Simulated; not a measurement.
# 2H-LaBr2 monolayer in a perpendicular field, part 2 of 2

Aim: how the 2H-LaBr2 monolayer screens a field along its normal, and what the field does to its bands. A positive field points along +c.

Plane-wave DFT, PBE-D3(BJ), built-in PAW (set soft_1); PAW set soft_1.

So far. Step 2 (Relaxing the slab): The lattice constant a goes from 4.191 to 4.083 Å.

### Step 3. Single point, field 0

A sawtooth potential applies the field, turning back in the middle of the vacuum. With the dipole correction the typed value is the field outside the slab. The induced dipole is small, so the SCF threshold is tight.

The cell differs from the one that the last finished run ended in (c 39.247 → 21.863 Å).

The input, input.yaml:

```yaml
crystal:
  lattice:
    - [4.0833914847, 0.0, 0.0]
    - [-2.0416957423, 3.5363207593, 0.0]
    - [0.0, 0.0, 21.8628913183]
  atoms:
    - { symbol: Br, position: [0.3333333333, 0.6666666667, 0.4116564396], spin: 0.02 }
    - { symbol: La, position: [0.0, 0.0, 0.5], spin: 0.36 }
    - { symbol: Br, position: [0.3333333333, 0.6666666667, 0.5883435604], spin: 0.02 }
magnetization:
  spin_polarized: true
kpoints:
  mp_grid: { grid: [12, 12, 1] }
  band_path:
    path: [[0, 0, 0], [0.5, 0, 0], [0.33333333, 0.33333333, 0], [0, 0, 0]]
    npoints: 16
hamiltonian:
  xc: pbe
  dispersion: d3bj
  pseudopotentials: { kind: paw, paw: { folder: soft_1 } }
scf:
  occupations: { method: fermi_dirac, width: 0.02585 }
  convergence: { dr2_threshold: 1.0e-10 }
efield:
  axis: 3
  dipole_correction: true
  ramp_position: 0.97
  ramp_width: 0.06
  amplitude: 0
output:
  dos: { projected: true, e_range: [-6, 5] }
  write_potential: true
  write_density: true
  volumetric_format: npy
  elf: true
```

The run is started by

```sh
$ dft run input.yaml --threads 2 --pin off --max-ram 3072MiB --backend cpu --events-out ev --progress --plain --runs-dir out
```

Numbers of over 12 decimals in the logs are rounded to 6 here.

The program printed:

```text
La: projections on atomic orbitals take those of the free atom [Kr 4d10] 4f0 5s2 5p6 5d1 6s2, of charge +0.00 (hamiltonian.pseudopotentials.projection_atoms); the dataset's partial waves leave at most 1.9e-5 of an orbital's norm unspanned inside its sphere
[...]
Crystal: 3 atoms, lattice volume = 315.704 Å³
Basis set: ecut = 420 eV, 6145 PW (Γ)
Bands: 17, of which v1, the nominal top of the filled ones, is band 13 counted from 1 (12 counted from 0)
Symmetry: 6 space group operations
k-points: 19 of 144 (time reversal used)
[...]
Starting moments: Σ|m| = 0.4 μB on 3 of 3 sites
[...]
SCF iter   1: F=—  HF=-11822.132036 eV  |F-HF|=—  |Δ(HF+E_count)|=         —  Δρ=5.99e-3 (↑5.99e-3 ↓4.95e-3)  dr2=1.04e0  dr2_m=1.39e-2  M=0.420 μB ∫|m|=0.421 μB  β_m=1.00  ethr=3.10e-3  p=0.000 e·Å  D=3.53e-14 V/Å  ΔV_dip=-0.00 eV  dr2_dipole=1.06e-10  V_vac-E_F(+/−)=5.28/5.28 eV  ⟨swp⟩=6.5  Hψ=3453  notcnv=0
[...]
efield: sawtooth ramp at fractional position 0.9700 (set: `efield.ramp_position`, or a place that a band, a saddle search or an elastic batch's reference lends), width 0.0600; the density the first Hamiltonian is built on has a dipole p = 0.000 e·Å; the dipole correction subtracts the counter field D = 3.53e-14 V/Å, which shifts the + side's vacuum level by -0.00 eV against the − side's; the planar-averaged density in the ramp window peaks in size at 1.2e-7 e/Å³
[...]
SCF iter   2: F=—  HF=-11822.385327 eV  |F-HF|=—  |Δ(HF+E_count)|=   2.53e-1  Δρ=4.81e-3 (↑4.81e-3 ↓3.81e-3)  dr2=4.04e-1  dr2_m=2.49e-2  M=0.977 μB ∫|m|=0.977 μB  β_m=0.30  ethr=3.10e-3  p=0.000 e·Å  D=6.82e-6 V/Å  ΔV_dip=-0.00 eV  dr2_dipole=1.28e-9  V_vac-E_F(+/−)=4.79/4.79 eV  ⟨swp⟩=3.1  Hψ=1357  notcnv=0  κ⁻¹=1.0e0(r=1)
[...]
density mixer auto → broyden: gapped, with many states about μ (density of states about μ 0.98 of a free-electron gas's, 18 screened modes)
SCF iter   3: F=—  HF=-11822.660853 eV  |F-HF|=—  |Δ(HF+E_count)|=   2.76e-1  Δρ=2.39e-3 (↑2.38e-3 ↓2.39e-3)  dr2=4.90e-2  dr2_m=8.50e-3  M=1.000 μB ∫|m|=1.007 μB  β_m=1.00  ethr=1.62e-3  p=0.000 e·Å  D=7.55e-6 V/Å  ΔV_dip=-0.00 eV  dr2_dipole=1.12e-9  V_vac-E_F(+/−)=4.22/4.22 eV  ⟨swp⟩=2.2  Hψ=1057  notcnv=0  κ⁻¹=9.5e-2(r=2)
[...]
SCF iter  16: F=-11822.725254 eV  HF=-11822.725254 eV  |F-HF|=9.28e-11  |Δ(HF+E_count)|=  2.89e-10  Δρ=5.02e-8 (↑4.51e-8 ↓5.02e-8)  dr2=1.93e-11  dr2_m=1.53e-12  M=1.000 μB ∫|m|=1.016 μB  ethr=1.00e-12  p=0.000 e·Å  D=2.77e-9 V/Å  ΔV_dip=-0.00 eV  dr2_dipole=1.36e-16  V_vac-E_F(+/−)=3.87/3.87 eV  ⟨swp⟩=1.4  Hψ=1940  notcnv=0
SCF 1 converged in 16 iterations: F = -11822.725254 eV  dr2 = 1.93e-11
[...]
the search or the solves at the SCF's close seem to have found levels that the self-consistency loop had missed (the run counts 3). By its estimate they hold under 1e-12 electrons; where the run keeps them, the occupations were computed again with them
[...]
this state was not tested for a lower state beside it, because the mixer in use, unlike msr1, does not test its closes by its own steps (another_mixer; see scf.mixing.algorithm and scf.lower_state_search)
NSCF: frozen V_eff on 49 k-points
efield: sawtooth ramp at fractional position 0.9700 (kept from the solve that this one continues, or follows in the run), width 0.0600; the density the first Hamiltonian is built on has a dipole p = 0.000 e·Å; the dipole correction subtracts the counter field D = 2.77e-9 V/Å, which shifts the + side's vacuum level by -0.00 eV against the − side's; the planar-averaged density in the ramp window peaks in size at 7.2e-8 e/Å³
SCF converged after 16 iterations
Magnetization: 1.0000 μB (13.0000 up, 12.0000 down)
Absolute magnetization: 1.0162 μB (∫|ρ↑−ρ↓|, with the PAW one-centre terms)
[...]
Per-site moments (μB) at R_I (Å): [(0.016140, 1.257179), (0.355622, 1.257179), (0.016140, 1.257179)]
Free energy (F): -11822.725254 eV
[...]
Internal energy: -11822.725253 eV  (E = F + TS)
E sigma→0 (E₀):  -11822.725254 eV
Entropy (-TS):   -0.000000 eV (-0.000 meV/atom)
Fermi energy:    -0.273001 eV
Dipole field:    D = -0.000000 V/Å  (p = -0.000000 e·Å, saw-weighted, corrected)
Work function:   Φ+ = 3.8697 eV   Φ− = 3.8697 eV
Levels:          The Fermi level and band energies are counted from a zero that moves with the ramp; work functions are not
[...]
--- Band table (eV; the first three rows and the last of 38) ---
  k-point 0 ↑: bands = [... 9 lower, -4.4514, -4.3588, -4.3588, -0.7003, 0.3430, 0.6626, 0.6626, 0.8213]
  k-point 1 ↑: bands = [... 9 lower, -4.4498, -4.3989, -4.2647, -0.7019, 0.4010, 0.6341, 0.6372, 0.7884]
  k-point 2 ↑: bands = [... 9 lower, -4.5043, -4.4145, -4.2487, -0.7821, 0.4788, 0.5893, 0.6634, 0.7318]
  k-point 18 ↓: bands = [... 9 lower, -4.9561, -4.6606, -4.6184, 0.5277, 0.6671, 0.7531, 0.7862, 0.9135]
```

Run time: 19 s. Hardware: 2 threads of Intel Xeon Platinum 8488C (Sapphire Rapids), shared host; peak memory 0.69 GiB.

The column dr2 measures how far the density is from self-consistency, as an energy; F and HF (Harris–Foulkes) agree once it is small.

Numbers from this step:

- total moment: 1.0000 μB
- site moments: 0.01614, 0.3556, 0.01614 μB
- dipole along the normal: -1.70e-8 e·Å
- gap along the path: 0.5733 eV
- ionisation energy, upper face: 4.131 eV
- electron affinity, upper face: 3.557 eV
- gap, the smaller of path and mesh: 0.5733 eV

Running mean over a fixed 2.8 Å (it still follows the layers) of the planar mean; the ramp of the sawtooth is left out. The electron's electrostatic potential energy less the Fermi level by z:

| z (Å) | electron's electrostatic potential energy less the Fermi level (eV) |
| --- | --- |
| 2.92 | 3.87 |
| 3.35 | 3.87 |
| 3.79 | 3.87 |
| 4.23 | 3.87 |
| 4.66 | 3.87 |
| 5.10 | 3.87 |
| 5.54 | 3.86 |
| 5.98 | 3.85 |
| 6.41 | 3.78 |
| 6.85 | 3.48 |
| 7.29 | 2.46 |
| 7.72 | 0.735 |
| 8.16 | -0.912 |
| 8.60 | -2.10 |
| 9.04 | -3.63 |
| 9.47 | -5.57 |
| 9.91 | -7.02 |
| 10.35 | -7.27 |
| 10.79 | -6.71 |
| 11.08 | -6.71 |
| 11.51 | -7.27 |
| 11.95 | -7.02 |
| 12.39 | -5.57 |
| 12.83 | -3.63 |
| 13.26 | -2.10 |
| 13.70 | -0.912 |
| 14.14 | 0.735 |
| 14.58 | 2.46 |
| 15.01 | 3.48 |
| 15.45 | 3.78 |
| 15.89 | 3.85 |
| 16.32 | 3.86 |
| 16.76 | 3.87 |
| 17.20 | 3.87 |
| 17.64 | 3.87 |
| 18.07 | 3.87 |
| 18.51 | 3.87 |
| 18.95 | 3.87 |

The density of states has structure finer than the step of the table below, so its rows give means over 0.2 eV, whole bins alone (the curve runs from -6 to 0.7 eV). Peaks (eV: height): total -5.28: 11.2, -5.20: 11.1, -4.87: 11.5, -4.81: 13.4, -4.57: 17.9, -4.13: 16.8, -4.07: 21.9; up -5.45: 5.82, -5.28: 8.04, -4.90: 6.84, -4.62: 9.96, -4.13: 11.4, -3.96: 4.85, -0.65: 8.07; down -5.20: 8.42, -4.81: 12.3, -4.57: 12.7, -4.07: 16.7, -3.93: 6.53, 0.42: 5.16.

Table of density of states by energy, zero at the Fermi level of the run, which the smearing sets inside the gap; means over each step; values in states/eV a cell:

| energy (eV) | total | up | down |
| --- | --- | --- | --- |
| -5.8 | 0.0323 | 0.0323 | 0 |
| -5.6 | 1.83 | 1.46 | 0.367 |
| -5.4 | 6.27 | 3.61 | 2.66 |
| -5.2 | 7.23 | 2.88 | 4.35 |
| -5.0 | 5.63 | 3.69 | 1.94 |
| -4.8 | 6.59 | 2.19 | 4.40 |
| -4.6 | 8.67 | 4.61 | 4.07 |
| -4.4 | 4.80 | 2.37 | 2.43 |
| -4.2 | 11.6 | 6.92 | 4.67 |
| -4.0 | 9.13 | 2.96 | 6.17 |
| -3.8 | 0 | 0 | 0 |
| -3.6 | 0 | 0 | 0 |
| -3.4 | 0 | 0 | 0 |
| -3.2 | 0 | 0 | 0 |
| -3.0 | 0 | 0 | 0 |
| -2.8 | 0 | 0 | 0 |
| -2.6 | 0 | 0 | 0 |
| -2.4 | 0 | 0 | 0 |
| -2.2 | 0 | 0 | 0 |
| -2.0 | 0 | 0 | 0 |
| -1.8 | 0 | 0 | 0 |
| -1.6 | 0 | 0 | 0 |
| -1.4 | 0 | 0 | 0 |
| -1.2 | 0 | 0 | 0 |
| -1.0 | 0 | 0 | 0 |
| -0.8 | 0.146 | 0.146 | 0 |
| -0.6 | 3.78 | 3.78 | 0 |
| -0.4 | 1.33 | 1.33 | 0 |
| -0.2 | 0.0346 | 0.0346 | 0 |
| 0.0 | 0 | 0 | 0 |
| 0.2 | 0.00828 | 0 | 0.00828 |
| 0.4 | 3.20 | 0 | 3.20 |
| 0.6 | 1.87 | 0.311 | 1.56 |

Projected DOS per atom over height of the atomic layer and energy from the Fermi level. Layers: Br La Br from below.

Ten even steps from '0' (0.00 states/eV) to '9' (3.76 states/eV), each cell a mean:
```
050
030
000
010
060
000
000
000
000
000
000
000
000
000
000
919
818
828
727
737
313
000
```
Columns: height of the atomic layer (Å) from 9 to 12.9; rows upwards: energy from the Fermi level (eV) from -5.96 to 0.7.

Projected DOS per atom, spin up over height of the atomic layer and energy from the Fermi level. Layers: Br La Br from below.

Values in states/eV, 22 rows by 3 columns, each cell a mean:
```
0.01 0.56 0.01
0.00 0.00 0.00
0.00 0.00 0.00
0.02 0.56 0.02
0.12 2.29 0.12
0.00 0.00 0.00
0.00 0.00 0.00
0.00 0.00 0.00
0.00 0.00 0.00
0.00 0.00 0.00
0.00 0.00 0.00
0.00 0.00 0.00
0.00 0.00 0.00
0.00 0.00 0.00
0.00 0.00 0.00
1.64 0.23 1.64
1.80 0.35 1.80
1.48 0.45 1.48
1.50 0.57 1.50
1.17 0.57 1.17
0.79 0.47 0.79
0.02 0.01 0.02
```
Columns: height of the atomic layer (Å) from 9 to 12.9; rows upwards: energy from the Fermi level (eV) from -5.96 to 0.7.

Projected DOS per atom, spin down over height of the atomic layer and energy from the Fermi level. Layers: Br La Br from below.

Values in states/eV, 22 rows by 3 columns, each cell a mean:
```
0.04 1.59 0.04
0.05 1.35 0.05
0.00 0.00 0.00
0.00 0.00 0.00
0.00 0.00 0.00
0.00 0.00 0.00
0.00 0.00 0.00
0.00 0.00 0.00
0.00 0.00 0.00
0.00 0.00 0.00
0.00 0.00 0.00
0.00 0.00 0.00
0.00 0.00 0.00
0.00 0.00 0.00
0.02 0.00 0.02
2.12 0.31 2.12
1.50 0.28 1.50
1.58 0.46 1.58
1.41 0.48 1.41
1.48 0.69 1.48
0.42 0.22 0.42
0.00 0.00 0.00
```
Columns: height of the atomic layer (Å) from 9 to 12.9; rows upwards: energy from the Fermi level (eV) from -5.96 to 0.7.

Deep bands are left out, so band numbers here count from the lowest band kept and differ from the log's. The electronic bands at the labelled points (eV, zero at the Fermi level of the run, which the smearing sets inside the gap; # counts the bands kept):

| point | up #7 | up #8 | up #9 | up #10 | down #7 | down #8 | down #9 | down #10 |
| --- | --- | --- | --- | --- | --- | --- | --- | --- |
| Γ | -0.43 | 0.62 | 0.94 | 0.94 | 0.64 | 0.86 | 1.14 | 1.14 |
| halfway | -0.64 | 0.78 | 0.84 | 0.95 | 0.42 | 0.97 | 1.07 | 1.08 |
| M | -0.66 | 0.82 | 0.84 | 0.86 | 0.31 | 0.98 | 1.05 | 1.06 |
| halfway | -0.50 | 0.78 | 0.87 | 0.89 | 0.51 | 1.02 | 1.03 | 1.04 |
| K | -0.26 | 0.67 | 0.87 | 0.95 | 0.80 | 0.94 | 1.03 | 1.06 |
| halfway | -0.65 | 0.78 | 0.84 | 0.93 | 0.42 | 0.98 | 1.06 | 1.07 |
| Γ | -0.43 | 0.62 | 0.94 | 0.94 | 0.64 | 0.86 | 1.14 | 1.14 |

Spin density in the ca plane at fractional y = 0.667, with atoms of Br within 0.2 Å of it.

Ten even steps from '0' (-0.002 e/Å³) to '9' (0.076 e/Å³), each cell a mean:
```
00000000000000000000001368520000000000000000
00000000000000000000001389520000000000000000
00000000000000000000001378520000000000000000
00000000000000000000001245310000000000000000
00000000000000000000000122210000000000000000
00000000000000000000000011000000000000000000
00000000000000000000000000000000000000000000
00000000000000000000000000000000000000000000
00000000000000000000000001000000000000000000
00000000000000000000000122100000000000000000
00000000000000000000001244310000000000000000
```
Columns run along c (16.0 Å, from fractional 0.09 to 0.82 of the cell), rows up along a (4.1 Å). Atoms in or near the plane, at fractional coordinates: Br at (0.41, 0.33), Br at (0.59, 0.33).

Electrostatic potential energy in the ca plane at fractional y = 0.667, with atoms of Br within 0.2 Å of it. With pseudopotentials it is smooth inside the atoms' cores, unlike the true potential.

Values in eV, 6 rows by 16 columns, each cell a mean:
```
  4   4   4   4   4   4   3   1  -5  -8  -1   2   3   4   4   4
  4   4   4   4   4   3   3   1  -5  -7  -1   2   3   4   4   4
  4   4   4   4   4   3  -4 -14  -2  -2  -8 -11   2   4   4   4
  4   4   4   4   4   3 -25 -48  -5   0 -34 -43   0   4   4   4
  4   4   4   4   4   3 -20 -42  -4   0 -28 -36   1   4   4   4
  4   4   4   4   4   3   0  -5  -2  -3  -4  -4   3   4   4   4
```
Columns run along c (16.0 Å, from fractional 0.09 to 0.82 of the cell; values clipped at the 3rd and 97th percentile), rows up along a (4.1 Å). Atoms in or near the plane, at fractional coordinates: Br at (0.41, 0.33), Br at (0.59, 0.33).

Valence density in the ca plane at fractional y = 0.667, with atoms of Br within 0.2 Å of it. It is the smooth field of the valence electrons, not physical close to the nuclei.

Ten even steps from '0' (0.0 e/Å³) to '9' (1.1 e/Å³), each cell a mean:
```
00000000000000000000000122110000000000000000
00000000000000000000000133210000000000000000
00000000000000000000000122210000000000000000
00000000000000000011111111111111000000000000
00000000000000000135542100113565210000000000
00000000000000001489984100126999620000000000
00000000000000001693396200148717931000000000
00000000000000002692296200148606931000000000
00000000000000001489984100137999620000000000
00000000000000000246642100113575310000000000
00000000000000000012211111111221100000000000
```
Columns run along c (16.0 Å, from fractional 0.09 to 0.82 of the cell), rows up along a (4.1 Å). Atoms in or near the plane, at fractional coordinates: Br at (0.41, 0.33), Br at (0.59, 0.33).

The gap is 0.57 eV, with the valence edge 4.13 eV and the conduction edge 3.56 eV under the upper vacuum level. Spin-orbit coupling, left out in this run, matters for the bands of elements this heavy.

### Step 4. Atoms held, field 0.1 V/Å

Changes to input.yaml since step 3:

```diff
@@ -26,7 +26,6 @@
   dipole_correction: true
-  ramp_position: 0.97
-  ramp_width: 0.06
-  amplitude: 0
+  ramp_position: 0.9497
+  ramp_width: 0.1006
+  amplitude: 0.1
 output:
-  dos: { projected: true, e_range: [-6, 5] }
   write_potential: true
@@ -34,2 +33 @@
   volumetric_format: npy
-  elf: true
```

The program printed:

```text
[...]
Crystal: 3 atoms, lattice volume = 315.704 Å³
Basis set: ecut = 420 eV, 6145 PW (Γ)
Bands: 17, of which v1, the nominal top of the filled ones, is band 13 counted from 1 (12 counted from 0)
Symmetry: 6 space group operations
k-points: 19 of 144 (time reversal used)
[...]
Starting moments: Σ|m| = 0.4 μB on 3 of 3 sites
[...]
k-point 0 ↑: bands = [... 9 lower, -4.4513, -4.3534, -4.3534, -0.7008, 0.3425, 0.6622, 0.6622, 0.8210]
  k-point 1 ↑: bands = [... 9 lower, -4.4609, -4.3887, -4.2640, -0.7023, 0.4005, 0.6337, 0.6367, 0.7881]
  k-point 2 ↑: bands = [... 9 lower, -4.5117, -4.4080, -4.2484, -0.7825, 0.4783, 0.5889, 0.6629, 0.7315]
  k-point 18 ↓: bands = [... 9 lower, -4.9556, -4.6586, -4.6177, 0.5273, 0.6668, 0.7527, 0.7858, 0.9131]
[key lines of the parts left out:]
SCF converged after 16 iterations
Magnetization: 1.0000 μB (13.0000 up, 12.0000 down)
Free energy (F): -11822.727331 eV
Fermi energy:    -0.273427 eV
Dipole field:    D = 0.023807 V/Å  (p = 0.041535 e·Å, saw-weighted, corrected)
```

Elapsed: 18 s, on 2 threads; peak memory 0.69 GiB.

The dipole is 0.0415 e·Å, and the gap 0.573 eV.

### Step 5. Single point, field -0.1 V/Å

Changes to input.yaml since step 4:

```diff
@@ -28,3 +28,3 @@
   ramp_width: 0.1006
-  amplitude: 0.1
+  amplitude: -0.1
 output:
```

The program printed:

```text
[...]
Crystal: 3 atoms, lattice volume = 315.704 Å³
Basis set: ecut = 420 eV, 6145 PW (Γ)
Bands: 17, of which v1, the nominal top of the filled ones, is band 13 counted from 1 (12 counted from 0)
Symmetry: 6 space group operations
k-points: 19 of 144 (time reversal used)
[...]
Starting moments: Σ|m| = 0.4 μB on 3 of 3 sites
[...]
k-point 0 ↑: bands = [... 9 lower, -4.4513, -4.3534, -4.3534, -0.7008, 0.3425, 0.6622, 0.6622, 0.8210]
  k-point 1 ↑: bands = [... 9 lower, -4.4609, -4.3887, -4.2640, -0.7023, 0.4005, 0.6337, 0.6367, 0.7881]
  k-point 2 ↑: bands = [... 9 lower, -4.5117, -4.4080, -4.2484, -0.7825, 0.4783, 0.5889, 0.6629, 0.7315]
  k-point 18 ↓: bands = [... 9 lower, -4.9556, -4.6586, -4.6177, 0.5273, 0.6668, 0.7527, 0.7858, 0.9131]
[key lines of the parts left out:]
SCF converged after 16 iterations
Magnetization: 1.0000 μB (13.0000 up, 12.0000 down)
Free energy (F): -11822.727331 eV
Fermi energy:    -0.273427 eV
Dipole field:    D = -0.023807 V/Å  (p = -0.041535 e·Å, saw-weighted, corrected)
```

The job ended after 18 s (2 threads; peak memory 0.68 GiB).

The dipole is -0.0415 e·Å, and the gap 0.573 eV.

### Step 6. Response, atoms held

This step: plane-wave DFT, PBE-D3(BJ), built-in PAW (set soft_1); response to a field along the normal, atoms held; PAW set soft_1.

The dipoles give the slope, and the difference of two potentials shows where the field is screened.

This step gave:

```
equivalent conductor thickness p/(ε₀AE) : 5.205 Å
distance between the outer atoms        : 3.863 Å
```

Dipole of the cell against applied field:

| applied field (V/Å) | dipole of the cell (e·Å) |
| --- | --- |
| -0.1000 | -0.0415 |
| 0.0000 | 0 |
| 0.1000 | 0.0415 |

The total moment stays at 1.000 μB for applied field from -0.1 to 0.1 V/Å.

Local field over the applied field, running mean. From the potentials at -0.1 and 0.1 V/Å; running mean over 2.5 Å. Local field over applied field against z:

| z (Å) | local field over applied field |
| --- | --- |
| 4.5 | 0.999 |
| 5.0 | 0.998 |
| 5.5 | 0.993 |
| 6.0 | 0.978 |
| 6.5 | 0.938 |
| 7.0 | 0.849 |
| 7.5 | 0.708 |
| 8.0 | 0.545 |
| 8.5 | 0.384 |
| 9.0 | 0.253 |
| 9.5 | 0.174 |
| 10.0 | 0.143 |
| 10.5 | 0.142 |
| 11.0 | 0.145 |
| 11.5 | 0.141 |
| 12.0 | 0.147 |
| 12.5 | 0.191 |
| 13.0 | 0.284 |
| 13.5 | 0.427 |
| 14.0 | 0.591 |
| 14.5 | 0.750 |
| 15.0 | 0.880 |
| 15.5 | 0.953 |
| 16.0 | 0.984 |
| 16.5 | 0.995 |
| 17.0 | 0.998 |
| 17.5 | 1.000 |

Electrons, planar mean, per unit field. Induced electron density against z:

z (Å), induced electron density (e/Å³ per V/Å) and a bar from the least value:
```
      4.5    0.00000 ##############
      5.0    0.00001 ##############
      5.5    0.00003 ###############
      6.0    0.00009 ###############
      6.5    0.00029 ################
      7.0    0.00082 ##################
      7.5    0.00204 ########################
      8.0    0.00341 ##############################
      8.5    0.00218 ########################
      9.0    0.00078 ##################
      9.5    0.00011 ###############
     10.0   -0.00054 ############
     10.5    0.00040 ################
     11.0   -0.00024 #############
     11.5   -0.00007 ##############
     12.0    0.00056 #################
     12.5   -0.00037 #############
     13.0   -0.00099 ##########
     13.5   -0.00277 ##
     14.0   -0.00317 
     14.5   -0.00163 #######
     15.0   -0.00062 ############
     15.5   -0.00021 #############
     16.0   -0.00007 ##############
     16.5   -0.00002 ##############
     17.0   -0.00001 ##############
     17.5    0.00000 ##############
```

By hand: between -0.1 and 0.1 V/Å the dipole changes by 0.08307 e·Å, a slope of 0.4154 e·Å²/V. A perfect conductor of thickness t has p = ε₀AEt, so t = 180.95 × 0.4154 / 14.440 = 5.20 Å (e/ε₀ = 180.95 V·Å, A in Å²).

The induced dipole is that of a conductor 5.20 Å thick.

### Step 7. What came out

| Property | Result |
| --- | --- |
| gap without field | 0.573 eV |
| ionisation energy, upper face | 4.13 eV |
| electron affinity, upper face | 3.56 eV |
| equivalent conductor thickness, atoms held | 5.20 Å |

The induced dipole equals that of a perfect conductor 5.20 Å thick, while the outer atoms lie 3.86 Å apart; an out-of-plane ε follows only once a thickness t is chosen, by 1 − 1/ε = 5.20 Å / t. The gap stays within 0.01 eV of 0.57 eV over the fields run, up to 0.1 V/Å in size. Semilocal functionals give gaps that are too small, and excitons are not included. The magnetic order is the one reached from the typed start; other orders were not compared. Spin-orbit coupling is left out, which matters for the bands of elements this heavy.

[Logs are printed without paths, hosts, clocks, repeated set-up lines and the standing remarks that a program may print on its own settings, such as how far it seeks lower states.]

[Hosts, paths, dates, database ids (printed as entryN), source tags and the programs' standing remarks are cut or masked in the printed files.]

[Maps of the electrostatic potential energy from the program leave out the sawtooth potential of an applied field or a dipole correction, so their vacuum need not be flat; planar profiles and work functions include it.]
